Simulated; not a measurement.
**Amorphous Al2O3: valence band and core levels**

How wide do site differences make the core lines of amorphous Al2O3?

Method: DFT, PBEsol, plane-wave PAW, scalar-relativistic; PAW set soft_1.

## Step 1: The starting structure

The cell holds 35 atoms: 14 Al and 21 O. Its edges and angles: a = 7.258 Å, b = 7.258 Å, c = 7.258 Å, α = 90.0°, β = 90.0°, γ = 90.0°. How the cell was made: glass; density 3.1 g/cm³; hottest run set to 3500 K; random start, relaxed, three short dynamics runs, relaxed.

## Step 2: Relaxing the atoms

Random starting positions are first pushed apart, with loose settings.

input.yaml reads:

```yaml
crystal:
  lattice:
    - [7.2578599433, 0.0, 0.0]
    - [0.0, 7.2578599433, 0.0]
    - [0.0, 0.0, 7.2578599433]
  atoms:
    - { symbol: Al, position: [0.5381643515, 0.3432708698, 0.3690672398] }
    - { symbol: Al, position: [0.3744967656, 0.9874449902, 0.6327562726] }
    - { symbol: Al, position: [0.0088958055, 0.9787675622, 0.8270030258] }
    - { symbol: Al, position: [0.7852109593, 0.048083487, 0.2074392662] }
    - { symbol: Al, position: [0.8498656311, 0.4324948117, 0.6274679337] }
    - { symbol: Al, position: [0.7594665768, 0.5398572043, 0.1068800786] }
    - { symbol: Al, position: [0.3618555214, 0.3120410174, 0.8812891944] }
    - { symbol: Al, position: [0.2629831049, 0.9573361407, 0.2082181025] }
    - { symbol: Al, position: [0.1180704, 0.5764275422, 0.1735773013] }
    - { symbol: Al, position: [0.2264823473, 0.4978001058, 0.5435925337] }
    - { symbol: Al, position: [0.5922197448, 0.6787800903, 0.8123051762] }
    - { symbol: Al, position: [0.0608734356, 0.8629244375, 0.4925302471] }
    - { symbol: Al, position: [0.667855319, 0.7780605173, 0.447246471] }
    - { symbol: Al, position: [0.649858626, 0.0367787765, 0.8524128078] }
    - { symbol: O, position: [0.9272015553, 0.3783217335, 0.9361740586] }
    - { symbol: O, position: [0.0656614065, 0.2182126451, 0.2580980381] }
    - { symbol: O, position: [0.8824115749, 0.8123729862, 0.2655089206] }
    - { symbol: O, position: [0.0531746267, 0.9182678341, 0.1296267763] }
    - { symbol: O, position: [0.2967655088, 0.0122041838, 0.978361115] }
    - { symbol: O, position: [0.0460928576, 0.3785149523, 0.7771727363] }
    - { symbol: O, position: [0.3898038843, 0.608933634, 0.999162837] }
    - { symbol: O, position: [0.3900730542, 0.7129390932, 0.5174395457] }
    - { symbol: O, position: [0.8201663934, 0.7362631253, 0.7215017522] }
    - { symbol: O, position: [0.4684342072, 0.7140681177, 0.2574771681] }
    - { symbol: O, position: [0.8709849046, 0.3601343653, 0.2022084469] }
    - { symbol: O, position: [0.1770322108, 0.2522897142, 0.0668327061] }
    - { symbol: O, position: [0.5751365391, 0.9370581044, 0.3142190344] }
    - { symbol: O, position: [0.4263571268, 0.1272716896, 0.4501583782] }
    - { symbol: O, position: [0.0980937321, 0.6907605019, 0.6340913419] }
    - { symbol: O, position: [0.2629604343, 0.3206205263, 0.336702863] }
    - { symbol: O, position: [0.7593916277, 0.2440557433, 0.0500799838] }
    - { symbol: O, position: [0.3194505212, 0.7923392956, 0.0753284363] }
    - { symbol: O, position: [0.5183802956, 0.1497615183, 0.0471985071] }
    - { symbol: O, position: [0.8356981012, 0.8281866044, 0.0152622933] }
    - { symbol: O, position: [0.5802114092, 0.5174700333, 0.6251308863] }
kpoints:
  mp_grid: { grid: [1, 1, 1] }
scf:
  occupations: { method: fermi_dirac, width: 0.1 }
  n_extra_bands: 23
hamiltonian:
  xc: pbesol
  pseudopotentials: { kind: paw, paw: { folder: soft_1 }, xc_functional: pbe }
output:
  forces: true
basis:
  ecutwfc: 320
relax:
  f_tol: 0.2
  max_steps: 25
```

Command:

```sh
> dft run input.yaml --threads 8 --pin off --max-ram 23552MiB --backend cpu --events-out ev --progress --plain --runs-dir out
```

Numbers of over 12 decimals in the logs are rounded to 6 here.

Output:

```text
Warning: basis.ecutwfc = 320 eV is below the records' recommended 420 eV, and the density's cutoff is lower with it unless basis.ecutrho_ratio is high enough to keep the records' density cutoff: compare with a run at a higher cutoff
scf.n_extra_bands = 23 over 84 filled bands (N_el = 168.0): the run solves 107 bands
Engine: dft, aarch64-unknown-linux-gnu
Pseudopotentials: kind: paw
Pseudopotential: Al, paw, valence charge 3, recommended cutoff 420 eV (normal), soft_1/Al.paw
Pseudopotential: O, paw, valence charge 6, recommended cutoff 420 eV (normal), soft_1/O.paw
Functional definition: PBEsol
  exchange = pbesol_x
  correlation = pbesol_c
Crystal: 35 atoms, lattice volume = 382.319 Å³
Basis set: ecut = 320 eV, 4945 PW (Γ), exchange–correlation on 90×90×90 points (8 copies of the dense FFT grid, shifted against one another)
Bands: 107, of which v1, the nominal top of the filled ones, is band 84 counted from 1 (83 counted from 0)
Symmetry: 1 space group operations
Space group: P1 (ITA 1), of the structure as read, at distance tolerance 7.3e-5 Å
k-points: 1
Non-local potential: Al, projectors of the file, l = 0: 2, l = 1: 2, l = 2: 1
Non-local potential: O, projectors of the file, l = 0: 2, l = 1: 2, l = 2: 1
PAW form: soft (Blöchl's): semilocal exchange-correlation on the pseudo side does not see the compensation charge
PAW frozen core: Al, regenerated for the run's functional, and the local potential with it (the file was generated under x = pbe(κ = 0.804, μ = 0.219515), c = pbe(β = 0.066725))
PAW frozen core: O, regenerated for the run's functional, and the local potential with it (the file was generated under x = pbe(κ = 0.804, μ = 0.219515), c = pbe(β = 0.066725))
PAW one-centre angular grid: Al, 110 points (default); XC on 64 Gauss nodes
PAW one-centre angular grid: O, 110 points (default); XC on 64 Gauss nodes
Initial density: superposition of atomic densities (chi_scale 0.1, normalization cell, long waves kept (reshape's long-wave potential 0.81 eV rms))
Initial wavefunctions: pseudopotential atomic-orbital guess
Functional: x = pbesol(κ = 0.804, μ = 0.123457), c = pbesol(β = 0.046)
SCF iter   1: F=—  HF=-19090.877600 eV  |F-HF|=—  |Δ(HF+E_count)|=         —  Δρ=1.36e-1  dr2=1.48e2  ethr=3.10e-3  ⟨swp⟩=6.0  Hψ=434  notcnv=0
preconditioner: auto → Kerker (q_TF=auto, 2.379 Å⁻¹)  [metal: Δε(μ)=0.077 eV  Ē_g=11.180 eV  σ=0.100 eV  W_gap=0.19  n_scr=80 (ndim 8)  ℏωp=24.6 eV  f_vac=0.000  D(μ)=17.64/eV (n_scr^D=170)]
SCF iter   2: F=—  HF=-19077.274579 eV  |F-HF|=—  |Δ(HF+E_count)|=    1.36e1  Δρ=5.98e-2  dr2=3.97e1  ethr=3.10e-3  ⟨swp⟩=3.0  Hψ=239  notcnv=0  defer=2
SCF iter   3: F=—  HF=-19072.358330 eV  |F-HF|=—  |Δ(HF+E_count)|=    4.92e0  Δρ=3.76e-2  dr2=6.76e0  ethr=3.10e-3  ⟨swp⟩=3.0  Hψ=196  notcnv=0  defer=2
[...]
relax step   5: F+E_penalty+E_count = -19110.36875978 eV  Δ(F+E_penalty+E_count) = -7.566e0 eV  max|allowed force component| = 5.596e0 eV/Å  Δτ_max = 0.1951 Å  (7 SCF iters, dr2 threshold 1.00e-4 eV, accepted)
relax step  10: F+E_penalty+E_count = -19138.20543957 eV  Δ(F+E_penalty+E_count) = -3.086e0 eV  max|allowed force component| = 2.316e0 eV/Å  Δτ_max = 0.2000 Å  (9 SCF iters, dr2 threshold 1.00e-4 eV, accepted)
relax step  15: F+E_penalty+E_count = -19149.80938718 eV  Δ(F+E_penalty+E_count) = -1.593e0 eV  max|allowed force component| = 1.007e0 eV/Å  Δτ_max = 0.2000 Å  (8 SCF iters, dr2 threshold 1.00e-4 eV, accepted)
relax step  20: F+E_penalty+E_count = -19157.40166245 eV  Δ(F+E_penalty+E_count) = -1.347e0 eV  max|allowed force component| = 3.231e0 eV/Å  Δτ_max = 0.1933 Å  (6 SCF iters, dr2 threshold 1.00e-4 eV, accepted)
relax step  25: F+E_penalty+E_count = -19161.59244708 eV  Δ(F+E_penalty+E_count) = -3.573e-1 eV  max|allowed force component| = 9.358e-1 eV/Å  Δτ_max = 0.1951 Å  (10 SCF iters, accepted)
Step failed. What follows is not a result of the run: it is the report of the last solve that finished, which converged after 10 SCF iterations.
Free energy (F): -19161.592447 eV
Harris-Foulkes:  -19161.592447 eV  (|F-HF|=1.22e-9)
Internal energy: -19161.592446 eV  (E = F + TS)
E sigma→0 (E₀):  -19161.592447 eV
Entropy (-TS):   -0.000001 eV (-0.000 meV/atom)
Fermi energy:    6.685021 eV
--- Per-component energies (eV) ---
  E_band       = -250.316062
  E_kinetic    = 3957.895282
  E_local      = -8657.429674  (includes V_loc(G=0)·N_el)
  E_nonlocal   = 1203.835554
  E_hartree    = 3276.092030
  E_xc         = -2035.663404
  E_vxc        = -2352.128007  (∫ρ·V_xc dr)
  E_paw        = -9686.947370  (= ΣΔE_a)
  E_vpaw       = -954.711159  (= ΣTr[D̂ρ^β])
  E_aug_tail   = 0.045979  (compensation charges beyond the density's cutoff)
  E_ewald      = -7220.429837
  E_core_change = 1.008993  (= ΣΔE_core)
  E_smearing   = -0.000001  (= −TS)
  E_closure    = -0.000000  (closes the sum)
  Σ components = -19161.592447   (vs F -19161.592447, Δ=0.00e0)
--- Forces (eV/Å), atoms counted from 1 ---
  atom   1  Al    -0.16818308     0.03855832     0.22393046
  atom   2  Al     0.02092780    -0.11357974    -0.05298016
  atom   3  Al    -0.09823881     0.09638086    -0.01615061
  atom   4  Al     0.06235880    -0.75844339    -0.18138293
  atom   5  Al    -0.12089277     0.17224789     0.19297041
  atom   6  Al     0.18484310     0.05355262    -0.24454627
  atom   7  Al     0.10975076     0.13450181     0.00292143
  atom   8  Al    -0.07048085     0.01102537    -0.08791719
[...]
atom  32  O      0.03456689     0.24732526    -0.14913070
  atom  33  O      0.13464787     0.06061237     0.10586125
  atom  34  O     -0.20168636     0.10721984    -0.01553316
  atom  35  O      0.29967957    -0.36188262    -0.17769765
  max |Σ_I F_I| component: 6.01e-5 eV/Å
End of that report.
Error: geometry relaxation did not converge after 25 steps: max|allowed force component| = 9.36e-1 eV/Å (threshold 2.0e-1). Raise `relax.max_steps` over both its present limit and 25, loosen `relax.f_tol`, or start from a geometry closer to equilibrium. Where this run's directory can be resumed (`checkpoint.write`), a resume goes on for up to `relax.max_steps` more
```

It took 23 s on 8 threads of Arm Neoverse V1, shared host; peak memory 0.41 GiB.

The run stopped before the relaxation met all its tests.

The program's message: “Error: geometry relaxation did not converge after 25 steps: max|allowed force component| = 9.36e-1 eV/Å (threshold 2.0e-1). Raise `relax.max_steps` over both its present limit and 25, loosen `relax.f_ …”

(Continued in part 2 of 7.)

[Logs are printed without paths, hosts, clocks, repeated set-up lines and the standing remarks that a program may print on its own settings, such as how far it seeks lower states.]

[Hosts, paths, dates, database ids (printed as entryN), source tags and the programs' standing remarks are cut or masked in the printed files.]

[Maps of the electrostatic potential energy from the program leave out the sawtooth potential of an applied field or a dipole correction, so their vacuum need not be flat; work functions include it.]
